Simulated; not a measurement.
# Formation energy and levels of the substitutional impurity B_O in SiO2 (P3_121)

Charge states of B_O in SiO2 (P3_121), set against the band edges. Model: a cell of 72 host atoms with 1 O taken out and 1 B put in.

Calculated with an electronic-structure code; place-levels on r2SCAN runs: charge-transition levels and formation energies with image-charge correction and potential alignment at the atomic sites; PAW set soft_1.

## 1. Set-up

The cell holds 72 atoms: 24 Si, 47 O and 1 B. Its edges and angles: a = 9.842 Å, b = 9.842 Å, c = 10.833 Å, α = 90.0°, β = 90.0°, γ = 120.0°. It derives from SiO2 (space group P3_121). Nearest the centre at fractional (0.293, 0.428, 0.559): B14 at 0.00 Å, Si10 at 1.61 Å, Si30 at 1.62 Å, O16 at 2.62 Å, O34 at 2.62 Å, O9 at 2.62 Å, O35 at 2.64 Å, O4 at 2.65 Å.

Screening for the image-charge correction: ε∞ = (2.49, 2.49, 2.52), ε0 = (4.64, 4.64, 4.86), computed on the host (DFPT, PBEsol, on the r2SCAN cell), and a cell off the functional's own equilibrium shifts the ionic part.

The cell's shortest repeat is 9.8 Å.

## 2. Charge states

Levels follow from differences of total energies between charge states, each relaxed by itself.

Each atom starts 0.05 Å or so off its site in a random direction. Forces are taken at one point at (¼, ¼, ¼). The cell holds 2 electrons more than the neutral one, with a uniform background that keeps it neutral on the whole. The electron count is odd, so at least one spin is unpaired; this run locks the moment at 1 μB.

The sampling was tested on the host first: at the k-points planned (1x1x1 shifted 0.25 0.25 0.25) its energy lies 0.000 eV an atom from the dense-mesh value, under the bound of 0.02 eV set for this test; that bounds the host's error, not the defect's.

One of the inputs; charge, spin and start change from state to state.

Contents of qm2_M1.relax/input.yaml:

```yaml
crystal:
  lattice:
    - [9.84220413, 0.0, 0.0]
    - [-4.92110207, 8.52359881, 0.0]
    - [0.0, 0.0, 10.83306953]
  atoms:
    - { symbol: Si, position: [0.26551436, 0.26551436, 0.0] }
    - { symbol: Si, position: [0.0, 0.23448564, 0.33333333] }
[... 1 atom line left out ...]
    - { symbol: O, position: [0.13451903, 0.2066065, 0.39229212] }
[... 4 atom lines left out ...]
    - { symbol: O, position: [0.42791253, 0.2933935, 0.44104122] }
    - { symbol: Si, position: [0.26551436, 0.26551436, 0.5] }
    - { symbol: Si, position: [0.0, 0.23448564, 0.83333333] }
[... 2 atom lines left out ...]
    - { symbol: B, position: [0.2933935, 0.42791253, 0.55895878] }
    - { symbol: O, position: [0.07208747, 0.36548097, 0.72562545] }
    - { symbol: O, position: [0.2066065, 0.13451903, 0.60770788] }
[... 9 atom lines left out ...]
    - { symbol: O, position: [0.36548097, 0.57208747, 0.27437455] }
    - { symbol: O, position: [0.42791253, 0.7933935, 0.44104122] }
    - { symbol: Si, position: [0.26551436, 0.76551436, 0.5] }
[... 1 atom line left out ...]
    - { symbol: Si, position: [0.23448564, 0.5, 0.66666667] }
[... 3 atom lines left out ...]
    - { symbol: O, position: [0.2066065, 0.63451903, 0.60770788] }
    - { symbol: O, position: [0.36548097, 0.57208747, 0.77437455] }
[... 9 atom lines left out ...]
    - { symbol: O, position: [0.92791253, 0.2933935, 0.44104122] }
[... 5 atom lines left out ...]
    - { symbol: O, position: [0.57208747, 0.36548097, 0.72562545] }
[... 4 atom lines left out ...]
    - { symbol: Si, position: [0.5, 0.73448564, 0.33333333] }
[... 1 atom line left out ...]
    - { symbol: O, position: [0.63451903, 0.7066065, 0.39229212] }
[... 6 atom lines left out ...]
    - { symbol: Si, position: [0.5, 0.73448564, 0.83333333] }
[... 4 atom lines left out ...]
    - { symbol: O, position: [0.7066065, 0.63451903, 0.60770788] }
[... 1 atom line left out ...]
    - { symbol: O, position: [0.92791253, 0.7933935, 0.94104122] }
  host:
    repeats: [2, 2, 2]
    atoms:
      - { symbol: Si, position: [0.53102872, 0.53102872, 0.0] }
      - { symbol: Si, position: [0.0, 0.46897128, 0.66666667] }
      # ... 7 more atoms of the perfect host
total_charge: -2
basis:
  ecutwfc: 500
  xc_grid: 2
hamiltonian:
  xc: r2scan
  pseudopotentials: { kind: paw, paw: { folder: soft_1 } }
kpoints:
  mp_grid: { grid: [1, 1, 1], shift: [0.25, 0.25, 0.25] }
magnetization:
  spin_polarized: true
  initial_magnetization: 1
  spin_locking: { lock_magnetization: hard }
scf:
  occupations: { method: fixed }
  max_iter: 100
output:
  forces: true
  charged_corrections:
    epsilon: [2.49, 2.49, 2.52]
    static_epsilon: [4.64, 4.64, 4.86]
    defect_position: [0.293394, 0.427913, 0.558959]
relax:
  f_tol: 0.02
  max_steps: 80
  random_displacement: { amplitude: 0.05, seed: 6919 }
checkpoint:
  write: "../qm2_M1.relax.run"
  compress: false
  write_wavefunctions: true
  write_every: 100000
```

On the command line:

```console
> dft run input.yaml --threads 4 --pin off --max-ram 15073MiB --backend cpu --events-out ev --progress --plain --runs-dir out
```

The relaxed structure is kept and the sampling changed to a 2×2×2 shifted mesh.

The run of this state that the levels use, under r2SCAN:

Contents of qm2_M1.point/input.yaml:

```yaml
crystal:
  checkpoint: "../qm2_M1.relax.run"
  host: checkpoint
total_charge: -2
basis:
  ecutwfc: 500
  xc_grid: 2
hamiltonian:
  xc: r2scan
  pseudopotentials: { kind: paw, paw: { folder: soft_1 } }
kpoints:
  mp_grid: { grid: [2, 2, 2], shift: [0.5, 0.5, 0.5] }
magnetization:
  spin_polarized: true
  initial_magnetization: 1
  spin_locking: { lock_magnetization: hard }
scf:
  occupations: { method: fermi_dirac, width: 0.01 }
  max_iter: 100
output:
  forces: true
  eigenvalues: true
  charged_corrections:
    epsilon: [2.49, 2.49, 2.52]
    static_epsilon: [4.64, 4.64, 4.86]
    defect_position: [0.293394, 0.427913, 0.558959]
  eigenstates: { localisation: true }
  populations: true
  efg: {}
checkpoint:
  read: "../qm2_M1.relax.run"
  write: "../qm2_M1.point.run"
  compress: false
  write_wavefunctions: false
  write_every: 100000
```

Relaxations under r2SCAN at one point at (¼, ¼, ¼); times on 4 threads of Arm Neoverse V1, shared host:

| charge | moment (μB) | occupations | outcome | steps | largest displacement against the far atoms (Å) | time |
| --- | --- | --- | --- | --- | --- | --- |
| −2 | 1 | fixed | converged | 17 | 1.23 | 11 min |
| −1 | 0 | fixed | converged | 14 | 0.87 | 4.4 min |
| −1 | 2 | fixed | converged | 8 | 0.39 | 5.8 min |
| 0 | 1 | fixed | converged | 9 | 0.40 | 8.4 min |
| 0 | 3 | fixed | converged | 8 | 0.61 | 5.9 min |
| +1 | 0 | fixed | converged | 9 | 0.45 | 3 min |
| +1 | 2 | fixed | converged | 13 | 0.61 | 11 min |

Single points under r2SCAN at a 2×2×2 shifted mesh; times on 4 threads of Arm Neoverse V1, shared host:

| charge | moment (μB) | occupations | outcome | time |
| --- | --- | --- | --- | --- |
| −2 | 1 | fermi-dirac | converged | 4.1 min |
| −1 | 0 | fermi-dirac | converged | 1.9 min |
| −1 | 2 | fermi-dirac | converged | 4.2 min |
| 0 | 1 | fermi-dirac | converged | 5.5 min |
| 0 | 3 | fermi-dirac | converged | 4.3 min |
| +1 | 0 | fermi-dirac | converged | 1.9 min |
| +1 | 2 | fermi-dirac | converged | 4.5 min |

Distances (Å) from B14 to the nearest atoms after relaxation with r2SCAN:

| charge | moment (μB) | 1. | 2. | 3. | 4. | 5. | 6. |
| --- | --- | --- | --- | --- | --- | --- | --- |
| −2 | 1 | Si 1.88 | Si 1.88 | Si 1.93 | O 2.87 | O 2.88 | O 2.89 |
| −1 | 0 | Si 1.97 | Si 1.99 | Si 2.26 | O 2.67 | O 2.84 | O 2.89 |
| −1 | 2 | Si 1.86 | Si 1.87 | O 2.89 | O 2.92 | O 2.94 | O 2.95 |
| 0 | 1 | Si 1.93 | Si 1.93 | O 2.83 | O 2.87 | O 2.88 | O 2.91 |
| 0 | 3 | Si 1.96 | Si 1.97 | O 2.74 | O 2.79 | O 2.87 | O 2.98 |
| +1 | 0 | Si 1.96 | Si 1.97 | O 2.59 | O 2.72 | O 2.82 | O 2.87 |
| +1 | 2 | Si 2.07 | Si 2.08 | O 2.76 | O 2.76 | O 2.77 | O 2.95 |

## 3. Levels against the band edges, r2SCAN

A charged cell interacts with its images and the background, and its potential has another zero than the host's. place-levels removes the first by a point-charge model, screened by the static dielectric constant since the ions have relaxed around the charge, and the second by comparing potentials at atoms far from the defect.

The host is a run of the defect-free crystal in the same cutoffs, grids and k-points, so that basis and sampling errors cancel in part in the differences. The host is run in a cell of 9 atoms on a matching mesh. Its band edges are searched through the zone by a band path, so the gap is smaller than, or equal to, that on the mesh. Chemical potentials are energies per atom of O (O2 molecule) and B (alpha-rhombohedral (B12)), run with the same functional and cutoff.

Contents of levels.point.yaml:

```yaml
host:
  run: host.point.run
states: [qm2_M1.point.run, qm1.point.run, qm1_M2.point.run, q0_M1.point.run, q0_M3.point.run, qp1.point.run, qp1_M2.point.run]
geometry_from:
  qm2_M1.point.run: qm2_M1.relax.run
  qm1.point.run: qm1.relax.run
  qm1_M2.point.run: qm1_M2.relax.run
  q0_M1.point.run: q0_M1.relax.run
  q0_M3.point.run: q0_M3.relax.run
  qp1.point.run: qp1.relax.run
  qp1_M2.point.run: qp1_M2.relax.run
  host.point.run: host.relax.run
chemical_potentials:
  O:
    energy: -565.989614
    dataset: <sha256 of the dataset>
  B:
    energy: -156.554104
    dataset: <sha256 of the dataset>
epsilon: [2.49, 2.49, 2.52]
static_epsilon: [4.64, 4.64, 4.86]
vertical:
  - { from: qm2_M1.point.run, to: qm2_M1.point_neutral.run }
  - { from: qm1.point.run, to: qm1.point_neutral.run }
  - { from: qm1_M2.point.run, to: qm1_M2.point_neutral.run }
  - { from: qp1.point.run, to: qp1.point_neutral.run }
  - { from: qp1_M2.point.run, to: qp1_M2.point_neutral.run }
```

On the command line:

```console
> dft place-levels levels.point.yaml -- --threads 4 --pin off --max-ram 15073MiB
```

Numbers of over 12 decimals in the logs are rounded to 6 here.

The program printed:

```text
[... repeated set-up lines and file paths are left out, and long positions are rounded to six places ...]
(+1/0) 2.301 eV above the valence edge, 4.300 eV under the conduction edge
(0/-1) 4.447 eV above the valence edge, 2.154 eV under the conduction edge
(-1/-2) 5.095 eV above the valence edge, 1.506 eV under the conduction edge
formation energy of charge +1: +6.563 eV with the Fermi level at the valence edge
formation energy of charge 0: +8.864 eV with the Fermi level at the valence edge
formation energy of charge -1: +13.312 eV with the Fermi level at the valence edge
formation energy of charge -2: +18.407 eV with the Fermi level at the valence edge
vertical -2 to 0: no energy, since no alignment is typed
  the change from vertical[0].from (qm2_M1.point.run) to vertical[0].to (qm2_M1.point_neutral.run): by its potential at epsilon [2.49, 2.49, 2.52] it stands at 0.449 0.665 0.356, with an rms radius of about 3.6 Å (1.6 2.4 2.2 Å across the planes of the cell's [...]
vertical -1 to 0: no energy, since no alignment is typed
  the change from vertical[1].from (qm1.point.run) to vertical[1].to (qm1.point_neutral.run): by its potential at epsilon [2.49, 2.49, 2.52] it stands at 0.346 0.578 0.474, with an rms radius of about 2.0 Å (0.9 1.3 1.2 Å across the planes of the cell's [...]
vertical -1 to 0: no energy, since no alignment is typed
  the change from vertical[2].from (qm1_M2.point.run) to vertical[2].to (qm1_M2.point_neutral.run): by its potential at epsilon [2.49, 2.49, 2.52] it stands at 0.294 0.446 0.551, with an rms radius of about 1.3 Å (0.4 0.9 0.8 Å across the planes of the cell's [...]
vertical +1 to 0: no energy, since no alignment is typed
  the change from vertical[3].from (qp1.point.run) to vertical[3].to (qp1.point_neutral.run): by its potential at epsilon [2.49, 2.49, 2.52] it stands at 0.264 0.401 0.565, with an rms radius of about 1.2 Å (0.7 0.8 0.6 Å across the planes of the cell's [...]
vertical +1 to 0: no energy, since no alignment is typed
  the change from vertical[4].from (qp1_M2.point.run) to vertical[4].to (qp1_M2.point_neutral.run): by its potential at epsilon [2.49, 2.49, 2.52] it stands at 0.305 0.449 0.559, with an rms radius of about 1.7 Å (0.4 1.3 1.0 Å across the planes of the cell's [...]
  edges by r2scan, gap 6.602 eV; the host is sampled to repeats of 19.68 Å
  the defect's cells are sampled to repeats of 19.68 Å, like sampling
  charge +1: -42308.4143 eV with its correction of +0.448 eV, at epsilon [4.64, 4.64, 4.86], aligned at sites: +0.0003 eV, mean over 36 atomic sites at or beyond 4.92 Å from the defect at [0.2934, 0.4279, 0.5590], with +0.000000 for the charge's moments and [...]
  charge 0: +0.000 eV for its dipole among its images, +0.000 omitted
  charge -1: -42297.6452 eV with its correction of +0.378 eV, at epsilon [4.64, 4.64, 4.86], aligned at sites: +0.0697 eV, mean over 36 atomic sites at or beyond 4.92 Å from the defect at [0.2934, 0.4279, 0.5590], with +0.001909 for the charge's moments and [...]
  charge -2: -42290.5396 eV with its correction of +1.057 eV, at epsilon [4.64, 4.64, 4.86], aligned at sites: +0.3673 eV, mean over 36 atomic sites at or beyond 4.92 Å from the defect at [0.2934, 0.4279, 0.5590], with -0.002963 for the charge's moments and [...]
  charge +1: states[6] (qp1_M2.point.run) stands 1.212 eV higher, with a moment of 2.00 μB against 0.00
  charge 0: states[4] (q0_M3.point.run) stands 1.723 eV higher, with a moment of 3.00 μB against 1.00
  charge -1: states[1] (qm1.point.run) stands 0.328 eV higher, with a moment of 0.00 μB against 2.00
  of states[5] (qp1.point.run): its displacements don't fall off away from the defect: farther atoms stand 0.049 Å off the host's places. [...]
  of states[3] (q0_M1.point.run): its displacements don't fall off away from the defect: farther atoms stand 0.04 Å off the host's places. [...]
  of states[2] (qm1_M2.point.run): its displacements don't fall off away from the defect: farther atoms stand 0.035 Å off the host's places. [...]
  of states[0] (qm2_M1.point.run): it parts from the run at its places by a charge that spreads by about 2.4 Å along one vector (1.5 Å or more is wide), by its potential at epsilon [2.49, 2.49, 2.52], taken for that of held ions (one typed too small widens [...]
  of states[6] (qp1_M2.point.run): its displacements don't fall off away from the defect: farther atoms stand 0.039 Å off the host's places. [...]
  of states[4] (q0_M3.point.run): its displacements don't fall off away from the defect: farther atoms stand 0.031 Å off the host's places. [...]
  of states[1] (qm1.point.run): the far atoms show a dipole or second moment of the defect's charge, for which the correction takes or leaves out 0.328 eV: further moments aren't read, and the relaxed atoms' own pattern can pass for one, so compare a larger [...]
  of vertical[0].from (qm2_M1.point.run): its displacements don't fall off away from the defect: farther atoms stand 0.078 Å off the host's places. [...]
  of vertical[0].to (qm2_M1.point_neutral.run): its moments differ from the host's by 1.1 Bohr magnetons in all (their sizes sum to 1.1), and by over 0.25 at 1 of the sites, 1 far from the defect: check that it is in the host's magnetic order and in its [...]
  of vertical[1].from (qm1.point.run): its displacements don't fall off away from the defect: farther atoms stand 0.149 Å off the host's places. [...]
  of vertical[1].to (qm1.point_neutral.run): its displacements don't fall off away from the defect: farther atoms stand 0.149 Å off the host's places. [...]
  of vertical[2].from (qm1_M2.point.run): its displacements don't fall off away from the defect: farther atoms stand 0.035 Å off the host's places. [...]
  of vertical[2].to (qm1_M2.point_neutral.run): its displacements don't fall off away from the defect: farther atoms stand 0.035 Å off the host's places. [...]
  of vertical[3].from (qp1.point.run): its displacements don't fall off away from the defect: farther atoms stand 0.049 Å off the host's places. [...]
  of vertical[3].to (qp1.point_neutral.run): its displacements don't fall off away from the defect: farther atoms stand 0.049 Å off the host's places. [...]
  of vertical[4].from (qp1_M2.point.run): its displacements don't fall off away from the defect: farther atoms stand 0.039 Å off the host's places. [...]
  of vertical[4].to (qp1_M2.point_neutral.run): its displacements don't fall off away from the defect: farther atoms stand 0.039 Å off the host's places. [...]
```

It took 0.87 s on 4 threads of Arm Neoverse V1, shared host.

(Part 1 of 2 ends here.)

[Logs are printed without paths, hosts, clocks, repeated set-up lines and the standing remarks that a program may print on its own settings, such as how far it seeks lower states.]

[Hosts, paths, dates, database ids (printed as entryN), source tags and the programs' standing remarks are cut or masked in the printed files.]

[Where a table of states has a column of steps, it counts the stored structures, which are thinned; the runs took as many ionic steps or more.]

[A defect's name tells the site on which it was built; relaxed atoms can leave that site.]

[For some hosts the program warned that the k-mesh of the response run may be too coarse for force constants and the static dielectric constant; such warnings are not shown here.]
